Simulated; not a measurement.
## The valence band of Na3WClO4 as photoemission sees it

Wanted: projected DOS of Na3WClO4, weighted into photoemission and X-ray emission spectra, at several levels of theory. Spin–orbit coupling is left out of the bands throughout.

Calculated with an electronic-structure code; DFT, PBE, plane-wave PAW, default files, scalar-relativistic, in the first sound run; inputs show where later runs differ.

This is a report of a sequence of runs, with most program output left out.

## Step 1: The structure

Symmetry: P4/nmm, No. 129, tetragonal system. The conventional cell has a = 7.518 Å, b = 7.518 Å, c = 5.360 Å, α = 90.00°, β = 90.00°, γ = 90.00°. Nearest to W lie 4 O at 1.77 Å. Cl has 6 Na at 2.59 to 2.79 Å nearest. Nearest to Na lie 4 O at 2.52 Å and 2 Cl at 2.79 Å. Nearest to Na lie 4 O at 2.36 Å and 2 Cl at 2.59 to 2.77 Å. Nearest to O lie 1 W at 1.77 Å and 3 Na at 2.36 to 2.52 Å. Farther neighbours and most contacts between anions are not listed.

## Step 2: The base run

First the ground state, then the DOS by atom and shell, which the cross sections turn into spectra. The DOS is taken on a denser mesh than the density.

Contents of input.yaml:

```yaml
crystal:
  lattice:
    - [7.5181, 0.0, 0.0]
    - [0.0, 7.5181, 0.0]
    - [0.0, 0.0, 5.36]
  atoms:
    - { symbol: W, position: [0.5, 0.5, 0.5], spin: 0.6 }
    - { symbol: W, position: [0.0, 0.0, 0.5], spin: -0.6 }
    - { symbol: Cl, position: [0.0, 0.5, 0.1565] }
    - { symbol: Cl, position: [0.5, 0.0, 0.8435] }
    - { symbol: Na, position: [0.75, 0.75, 0.0] }
    - { symbol: Na, position: [0.25, 0.75, 0.0] }
    - { symbol: Na, position: [0.25, 0.25, 0.0] }
    - { symbol: Na, position: [0.75, 0.25, 0.0] }
    - { symbol: Na, position: [0.0, 0.5, 0.6397] }
    - { symbol: Na, position: [0.5, 0.0, 0.3603] }
    - { symbol: O, position: [0.0, 0.8111, 0.6981] }
    - { symbol: O, position: [0.6889, 0.5, 0.6981] }
    - { symbol: O, position: [0.0, 0.1889, 0.6981] }
    - { symbol: O, position: [0.3111, 0.5, 0.6981] }
    - { symbol: O, position: [0.5, 0.6889, 0.3019] }
    - { symbol: O, position: [0.1889, 0.0, 0.3019] }
    - { symbol: O, position: [0.5, 0.3111, 0.3019] }
    - { symbol: O, position: [0.8111, 0.0, 0.3019] }
magnetization:
  spin_polarized: true
kpoints:
  mp_grid: { grid: [4, 4, 4] }
  band_path:
    path:
      - [[0.0, 0.0, 0.0], [0.0, 0.5, 0.0], [0.5, 0.5, 0.0], [0.0, 0.0, 0.0], [0.0, 0.0, 0.5], [0.0, 0.5, 0.5], [0.5, 0.5, 0.5], [0.0, 0.0, 0.5]]
      - [[0.0, 0.5, 0.0], [0.0, 0.5, 0.5]]
      - [[0.5, 0.5, 0.0], [0.5, 0.5, 0.5]]
    npoints: 6
scf:
  occupations: { method: fermi_dirac, width: 0.02 }
  n_extra_bands: 40
hamiltonian:
  xc: pbe
  pseudopotentials: { kind: paw }
output:
  forces: true
  stress: true
  dos:
    projected:
      site_lists:
        W1: [0, 1]
        Cl3: [2, 3]
        Na5: [4, 5, 6, 7]
        Na9: [8, 9]
        O11: [10, 11, 12, 13, 14, 15, 16, 17]
    de: 0.05
    e_range: [-30, 12]
    nscf_kmesh: { grid: [6, 6, 8] }
  fatbands: true
```

Started as:

```sh
dft run input.yaml --threads 4 --pin off --max-ram 8192MiB --backend cpu --events-out ev --progress --plain --runs-dir out
```

It took 6.5 min on 4 threads of Arm Neoverse V2, shared host; peak memory 2.3 GiB.

This step gave:

| Quantity | Value |
| --- | --- |
| free energy | -36404.6619 eV |
| Fermi energy | 4.960 eV |
| symmetry operations | 8 |
| pressure | 3.457 GPa |
| gap on the k-mesh | 4.733 eV |
| zero of energy | valence-band maximum |
| share of occupied states in no projected shell | 0.0047 of the occupied states in the window |
| gap on the path | 4.733 eV |
| least direct gap on the path | 4.750 eV |
| valence top on path | 0 eV |

The electronic bands at the labelled points (eV, zero at the valence-band maximum; # counts the bands kept):

| point | up #26 | up #28 | up #29 | up #30 | down #26 | down #28 | down #29 | down #30 |
| --- | --- | --- | --- | --- | --- | --- | --- | --- |
| Γ | -0.29 | -0.14 | -0.14 | -0.02 | -0.29 | -0.14 | -0.14 | -0.02 |
| halfway | -0.31 | -0.16 | -0.14 | -0.04 | -0.31 | -0.16 | -0.14 | -0.04 |
| X | -0.36 | -0.15 | -0.10 | -0.10 | -0.36 | -0.15 | -0.10 | -0.10 |
| halfway | -0.21 | -0.14 | -0.10 | -0.10 | -0.21 | -0.14 | -0.10 | -0.10 |
| M | -0.14 | -0.13 | -0.10 | -0.10 | -0.14 | -0.13 | -0.10 | -0.10 |
| halfway | -0.21 | -0.17 | -0.13 | -0.06 | -0.21 | -0.17 | -0.13 | -0.06 |
| Γ | -0.29 | -0.14 | -0.14 | -0.02 | -0.29 | -0.14 | -0.14 | -0.02 |
| halfway | -0.18 | -0.08 | -0.08 | -0.03 | -0.18 | -0.08 | -0.08 | -0.03 |
| Z | -0.09 | -0.04 | -0.01 | -0.01 | -0.09 | -0.04 | -0.01 | -0.01 |
| halfway | -0.15 | -0.04 | -0.02 | -0.01 | -0.15 | -0.04 | -0.02 | -0.01 |
| R | -0.24 | -0.12 | -0.01 | -0.01 | -0.24 | -0.12 | -0.01 | -0.01 |
| halfway | -0.31 | -0.15 | -0.01 | -0.01 | -0.31 | -0.15 | -0.01 | -0.01 |
| A | -0.25 | -0.21 | 0.00 | 0.00 | -0.25 | -0.21 | 0.00 | 0.00 |
| halfway | -0.22 | -0.08 | -0.02 | 0.00 | -0.22 | -0.08 | -0.02 | 0.00 |
| Z | -0.09 | -0.04 | -0.01 | -0.01 | -0.09 | -0.04 | -0.01 | -0.01 |
| jump to X | -0.36 | -0.15 | -0.10 | -0.10 | -0.36 | -0.15 | -0.10 | -0.10 |
| halfway | -0.29 | -0.14 | -0.06 | -0.06 | -0.29 | -0.14 | -0.06 | -0.06 |
| R | -0.24 | -0.12 | -0.01 | -0.01 | -0.24 | -0.12 | -0.01 | -0.01 |
| jump to M | -0.14 | -0.13 | -0.10 | -0.10 | -0.14 | -0.13 | -0.10 | -0.10 |
| halfway | -0.24 | -0.17 | -0.04 | -0.04 | -0.24 | -0.17 | -0.04 | -0.04 |
| A | -0.25 | -0.21 | 0.00 | 0.00 | -0.25 | -0.21 | 0.00 | 0.00 |

Of the projections kept (W s, W d, Cl p, Na s, O s, O p, not projected), the largest for each band there; the rest of the weight can lie on other orbitals:

| point | up #26 | up #28 | up #29 | up #30 | down #26 | down #28 | down #29 | down #30 |
| --- | --- | --- | --- | --- | --- | --- | --- | --- |
| Γ | O p 0.98 | O p 0.93 | O p 0.93 | O p 0.99 | O p 0.98 | O p 0.93 | O p 0.93 | O p 0.99 |
| X | O p 0.98 | O p 0.82 | O p 0.98 | O p 0.98 | O p 0.98 | O p 0.82 | O p 0.98 | O p 0.98 |
| M | O p 0.63 | O p 0.89 | O p 0.99 | O p 0.99 | O p 0.63 | O p 0.89 | O p 0.99 | O p 0.99 |
| Γ | O p 0.98 | O p 0.93 | O p 0.93 | O p 0.99 | O p 0.98 | O p 0.93 | O p 0.93 | O p 0.99 |
| Z | O p 0.78 | O p 0.99 | O p 0.97 | O p 0.97 | O p 0.78 | O p 0.99 | O p 0.97 | O p 0.97 |
| R | O p 0.75 | O p 0.97 | O p 0.93 | O p 0.93 | O p 0.75 | O p 0.97 | O p 0.93 | O p 0.93 |

The DOS has structure finer than the step of the table below, so its rows give means over 1 eV, whole bins alone (the curve runs from -22.2 to 14.4 eV). Peaks (eV: height): total -20.7: 240, -20.0: 120, -15.4: 61.6, -0.1: 40.5; O 2p -3.1: 19.9, -2.8: 17.8, -0.4: 22.0, -0.1: 37.2; Cl 3p -0.9: 13.6, -0.7: 12.4; W 5d -3.0: 9.53, -2.8: 9.24, 5.6: 10.8, 7.2: 10.2; Cl 3s -12.4: 25.8.

* holds the states left over by the projection beside any projected weight of its own, shared among the starred shells. Table of DOS by E, zero at the valence-band maximum; means over each step; 7 of 11 lines; values in states/eV/cell:

| E (eV) | total | O 2p | Cl 3p | W 5d | Cl 3s | Na 3s | O 2s |
| --- | --- | --- | --- | --- | --- | --- | --- |
| -21 | 24.0 | 0.0175 | 0.00981 | 0.00412 | 0.00456 | 0.0132 | 0.0242 |
| -20 | 12.0 | 0.0165 | 0.00799 | 0.00341 | 0.00501 | 0.00858 | 0.0354 |
| -19 | 0 | 0 | 0 | 0 | 0 | 0 | 0 |
| -18 | 0 | 0 | 0 | 0 | 0 | 0 | 0 |
| -17 | 0 | 0 | 0 | 0 | 0 | 0 | 0 |
| -16 | 6.05 | 0.0661 | 3.1e-4 | 0.228 | 8.9e-5 | 0.209 | 4.89 |
| -15 | 9.95 | 0.0338 | 6.7e-4 | 1.07 | 1.2e-4 | 0.153 | 8.41 |
| -14 | 0 | 0 | 0 | 0 | 0 | 0 | 0 |
| -13 | 0.916 | 4.7e-4 | 8.3e-5 | 9.0e-4 | 0.846 | 0.0605 | 0.00384 |
| -12 | 3.08 | 0.00192 | 2.9e-4 | 0.00249 | 2.89 | 0.166 | 0.00795 |
| -11 | 0 | 0 | 0 | 0 | 0 | 0 | 0 |
| -10 | 0 | 0 | 0 | 0 | 0 | 0 | 0 |
| -9 | 0 | 0 | 0 | 0 | 0 | 0 | 0 |
| -8 | 0 | 0 | 0 | 0 | 0 | 0 | 0 |
| -7 | 0 | 0 | 0 | 0 | 0 | 0 | 0 |
| -6 | 0 | 0 | 0 | 0 | 0 | 0 | 0 |
| -5 | 0 | 0 | 0 | 0 | 0 | 0 | 0 |
| -4 | 0 | 0 | 0 | 0 | 0 | 0 | 0 |
| -3 | 19.9 | 12.2 | 0.266 | 6.23 | 0.0195 | 0.478 | 0.497 |
| -2 | 4.80 | 3.65 | 0.485 | 0.131 | 0.00280 | 0.0769 | 0.166 |
| -1 | 19.2 | 9.91 | 8.30 | 0.122 | 0.00834 | 0.392 | 0.101 |
| 0 | 16.1 | 13.3 | 2.44 | 0.0128 | 0.00165 | 0.0459 | 0.0282 |
| 1 | 0 | 0 | 0 | 0 | 0 | 0 | 0 |
| 2 | 0 | 0 | 0 | 0 | 0 | 0 | 0 |
| 3 | 0 | 0 | 0 | 0 | 0 | 0 | 0 |
| 4 | 0 | 0 | 0 | 0 | 0 | 0 | 0 |
| 5 | 1.97 | 0.488 | 0.0167 | 0.841 | 0.0185 | 0.354 | 0.0724 |
| 6 | 7.63 | 2.32 | 0.0368 | 3.67 | 0.0387 | 0.683 | 0.186 |
| 7 | 13.1 | 3.34 | 0.0872 | 5.41 | 0.0481 | 0.911 | 0.662 |
| 8 | 3.33 | 0.462 | 0.0481 | 0.617 | 0.0440 | 1.14 | 0.168 |
| 9 | 5.42 | 0.228 | 0.0911 | 0.209 | 0.0257 | 2.59 | 0.142 |
| 10 | 7.85 | 0.275 | 0.0556 | 0.241 | 0.0250 | 2.29 | 0.0697 |
| 11 | 9.84 | 0.233 | 0.0425 | 0.191 | 0.00725 | 0.897 | 0.0435 |
| 12 | 8.01 | 0.145 | 0.0406 | 0.116 | 0.00306 | 0.574 | 0.0317 |
| 13 | 7.68 | 0.124 | 0.0158 | 0.0924 | 0.00247 | 0.267 | 0.0412 |

This run's widths, added to any smearing of the DOS itself: Gaussian 0.1 eV, Lorentzian 0.05 eV plus 0.08 an eV of depth. The intensity by binding energy, zero at the valence-band maximum; values in % of the maximum within 13 eV:

| binding energy (eV) | 21.2 eV | 150 eV | 1486.7 eV | 8047.8 eV |
| --- | --- | --- | --- | --- |
| -1 | 0.882 | 1.04 | 0.865 | 0.550 |
| 0 | 60.0 | 60.4 | 16.1 | 3.63 |
| 1 | 50.6 | 48.2 | 39.6 | 14.7 |
| 2 | 18.5 | 17.6 | 13.7 | 11.8 |
| 3 | 74.9 | 43.4 | 99.5 | 99.5 |
| 4 | 3.89 | 2.84 | 5.39 | 5.16 |
| 5 | 0.981 | 1.17 | 1.75 | 1.55 |
| 6 | 0.456 | 0.938 | 1.21 | 1.01 |
| 7 | 0.266 | 0.938 | 1.15 | 0.937 |
| 8 | 0.175 | 1.04 | 1.30 | 1.08 |
| 9 | 0.124 | 1.24 | 1.68 | 1.46 |
| 10 | 0.0928 | 1.60 | 2.52 | 2.37 |
| 11 | 0.0721 | 2.36 | 4.90 | 5.22 |
| 12 | - | 5.45 | 18.0 | 22.1 |
| 13 | - | 6.20 | 17.7 | 20.4 |
| 14 | - | 7.44 | 14.1 | 11.5 |
| 15 | - | 21.3 | 43.5 | 32.0 |
| 16 | - | 24.2 | 45.5 | 33.5 |
| 17 | - | 13.5 | 15.5 | 10.1 |
| 18 | - | 17.3 | 10.8 | 4.78 |
| 19 | - | 38.8 | 17.5 | 4.57 |
| 20 | - | 103 | 42.0 | 8.24 |
| 21 | - | 103 | 41.5 | 7.81 |
| 22 | - | 35.6 | 14.7 | 3.02 |

Maxima picked by a test of local sharpness, so broad peaks and shoulders can be missing; peaks within 0.45 eV of a curve's cut are left out. Valence peaks, by row:

| photon energy (eV) | binding energy (eV) | height (% of the maximum within 13 eV) | main shell | its share (%) |
| --- | --- | --- | --- | --- |
| 21.2 | 2.989 | 75.2 | W 5d | 49.35 |
| 21.2 | 2.189 | 25.92 | O 2p | 76.47 |
| 21.2 | 0.8894 | 53.75 | Cl 3p | 51.3 |
| 21.2 | 0.4894 | 83.49 | O 2p | 66.7 |
| 21.2 | 0.1394 | 100 | O 2p | 89.7 |
| 150 | 20.54 | 122.8 | Na 2p | 99.46 |
| 150 | 15.49 | 30.16 | O 2s | 85.01 |
| 150 | 12.49 | 8.159 | Cl 3s | 64.18 |
| 150 | 3.039 | 43.55 | O 2p | 85.86 |
| 150 | 2.189 | 23.64 | O 2p | 84.52 |
| 150 | 0.8894 | 51.34 | O 2p | 48.88 |
| 150 | 0.4894 | 81.56 | O 2p | 68.82 |
| 150 | 0.1394 | 100 | O 2p | 90.41 |
| 1487 | 20.54 | 49.7 | Na 2p | 96.97 |
| 1487 | 15.49 | 62.2 | O 2s | 81.6 |
| 1487 | 12.49 | 29.73 | Cl 3s | 87.33 |
| 1487 | 2.989 | 100 | W 5d | 85.49 |
| 1487 | 0.8894 | 43.68 | Cl 3p | 76.93 |
| 1487 | 0.6894 | 46.37 | Cl 3p | 73.82 |
| 1487 | 0.5394 | 47.83 | Cl 3p | 70.68 |
| 1487 | 0.1894 | 31.92 | O 2p | 49.26 |
| 8048 | 20.54 | 9.353 | Na 2p | 86.99 |
| 8048 | 15.49 | 45.59 | O 2s | 72.15 |
| 8048 | 12.44 | 37.37 | Cl 3s | 93.55 |
| 8048 | 2.989 | 100 | W 5d | 94.32 |
| 8048 | 0.8894 | 16.02 | Cl 3p | 62.03 |
| 8048 | 0.7394 | 15.98 | Cl 3p | 63.72 |

The intensity has structure finer than the step of the table below, so its rows give means over 1 eV, whole bins alone (the curve runs from -22.2 to 1.39 eV). Peaks (eV: height): W L-beta5 -2.9: 100.0; Cl K-beta -0.7: 99.7; Cl K-beta, E along x -0.8: 101; Cl K-beta, E along y -0.8: 101; Cl K-beta, E along z -0.7: 99.1.

Shapes are the site's partial DOS without matrix elements, which overweights lines from ligand s bands. Intensity against emission energy less the core level's binding energy, zero at the valence-band maximum; means over each step; 7 of 10 lines; values in % of the unpolarised maximum:

| emission energy less the core level's binding energy (eV) | W L-beta5 | Cl K-beta | Cl K-beta, E along x | Cl K-beta, E along y | Cl K-beta, E along z | Cl L2,3 | O K |
| --- | --- | --- | --- | --- | --- | --- | --- |
| -21 | 6.14 | 0.113 | 0.107 | 0.107 | 0.127 | 0.520 | 0.0590 |
| -20 | 7.72 | 0.123 | 0.103 | 0.103 | 0.165 | 0.655 | 0.0695 |
| -19 | 9.93 | 0.0990 | 0.0851 | 0.0851 | 0.127 | 0.758 | 0.0538 |
| -18 | 13.0 | 0.0885 | 0.0826 | 0.0826 | 0.100 | 1.00 | 0.0563 |
| -17 | 16.7 | 0.0916 | 0.0886 | 0.0886 | 0.0976 | 1.47 | 0.0959 |
| -16 | 20.0 | 0.102 | 0.100 | 0.100 | 0.106 | 2.40 | 0.190 |
| -15 | 20.9 | 0.114 | 0.113 | 0.113 | 0.117 | 4.64 | 0.146 |
| -14 | 19.2 | 0.128 | 0.127 | 0.127 | 0.130 | 12.4 | 0.0844 |
| -13 | 16.9 | 0.149 | 0.148 | 0.148 | 0.152 | 56.1 | 0.0786 |
| -12 | 15.4 | 0.176 | 0.175 | 0.175 | 0.178 | 62.9 | 0.0861 |
| -11 | 15.1 | 0.211 | 0.210 | 0.210 | 0.212 | 13.9 | 0.0987 |
| -10 | 16.3 | 0.260 | 0.259 | 0.259 | 0.261 | 4.98 | 0.122 |
| -9 | 18.9 | 0.329 | 0.328 | 0.328 | 0.331 | 2.52 | 0.160 |
| -8 | 23.7 | 0.431 | 0.430 | 0.430 | 0.434 | 1.52 | 0.221 |
| -7 | 31.5 | 0.591 | 0.588 | 0.588 | 0.596 | 1.02 | 0.330 |
| -6 | 44.0 | 0.866 | 0.860 | 0.860 | 0.878 | 0.731 | 0.557 |
| -5 | 63.0 | 1.42 | 1.40 | 1.40 | 1.46 | 0.560 | 1.19 |
| -4 | 85.9 | 3.05 | 2.92 | 2.92 | 3.32 | 0.559 | 5.86 |
| -3 | 98.8 | 7.64 | 7.37 | 7.37 | 8.19 | 1.03 | 40.3 |
| -2 | 89.0 | 23.6 | 23.6 | 23.6 | 23.5 | 0.452 | 21.8 |
| -1 | 66.7 | 84.3 | 86.1 | 86.1 | 80.8 | 0.573 | 41.6 |
| 0 | 46.5 | 44.3 | 43.0 | 43.0 | 46.8 | 0.292 | 54.4 |

Window up to 14.4 eV. Shell moments, by row:

| element | shell | occupied states an atom | centre of occupied part (eV) | rms width of occupied part (eV) | centre up to the window's top (eV) | rms width up to the window's top (eV) |
| --- | --- | --- | --- | --- | --- | --- |
| Cl | 3s | 1.889 | -12.39 | 1.016 | -11.31 | 4.658 |
| Cl | 3p | 5.758 | -0.9222 | 0.9428 | -0.5584 | 2.114 |
| Na | 3s | 0.2672 | -6.884 | 6.26 | 6.868 | 6.269 |
| Na | 2p | 5.974 | -20.48 | 0.3325 | -20.48 | 0.3325 |
| Na | 3p* | 0.09214 | -3.584 | 5.168 | 11.15 | 2.904 |
| O | 2s | 1.771 | -14.85 | 3.05 | -12.75 | 7.199 |
| O | 2p | 4.904 | -1.477 | 1.501 | -0.06254 | 3.551 |
| W | 6s | 0.4279 | -11.59 | 6.553 | 4.387 | 9.598 |
| W | 6p* | 0.3064 | -7.16 | 7.076 | 10.26 | 5.178 |
| W | 5d | 3.902 | -4.994 | 4.697 | 2.082 | 6.653 |

Recipe: projected DOS times atomic cross section and asymmetry factor (linear light, 54.7° from the polarisation), occupied states only, Fermi edge at 300 K, a Lorentzian width of 0.05 eV growing by 0.08 eV per eV of binding energy, and a resolution of 0.1 eV. Curves are cut 10 eV under the photon energy, above any shell that the free atom's threshold puts out of reach, or at the lower edge of the window: 11.2 eV at 21.2 eV, 22.2 eV at 150 eV, 22.2 eV at 1486.7 eV and 22.2 eV at 8047.8 eV. A star in tables and legends marks shells that hold the states left over by the projection (0.5 % of the filled ones), a stand-in for orbitals that the files don't project on. Matrix elements of the solid and inelastic losses aren't modelled, nor non-dipole terms, which matter above 3 keV.

Share of each shell in the spectrum's area (%), by photon energy:

| shell | 21.2 eV | 150 eV | 1486.7 eV | 8047.8 eV |
| --- | --- | --- | --- | --- |
| Cl 3s | 0.0 | 1.5 | 9.1 | 19.2 |
| Cl 3p | 18.0 | 5.3 | 8.5 | 4.0 |
| Na 2p | 0.0 | 62.0 | 29.4 | 7.9 |
| O 2s | 0.0 | 10.7 | 25.4 | 26.0 |
| O 2p | 61.3 | 20.0 | 4.8 | 0.9 |
| W 6s | 0.0 | 0.0 | 0.4 | 2.6 |
| W 5d | 20.6 | 0.5 | 22.0 | 38.4 |

The starting moments died away, so the state found is non-magnetic.

(Part 1 of 3 ends here.)

[Logs are printed without paths, hosts, clocks, repeated set-up lines and the standing remarks that a program may print on its own settings, such as how far it seeks lower states.]

[Hosts, paths, dates, database ids (printed as entryN), source tags and the programs' standing remarks are cut or masked in the printed files.]

[Maps of the electrostatic potential energy from the program leave out the sawtooth potential of an applied field or a dipole correction, so their vacuum need not be flat; work functions include it.]

[Peak lists hold at most the 14 tallest peaks of each spectrum; further lines can be left out.]
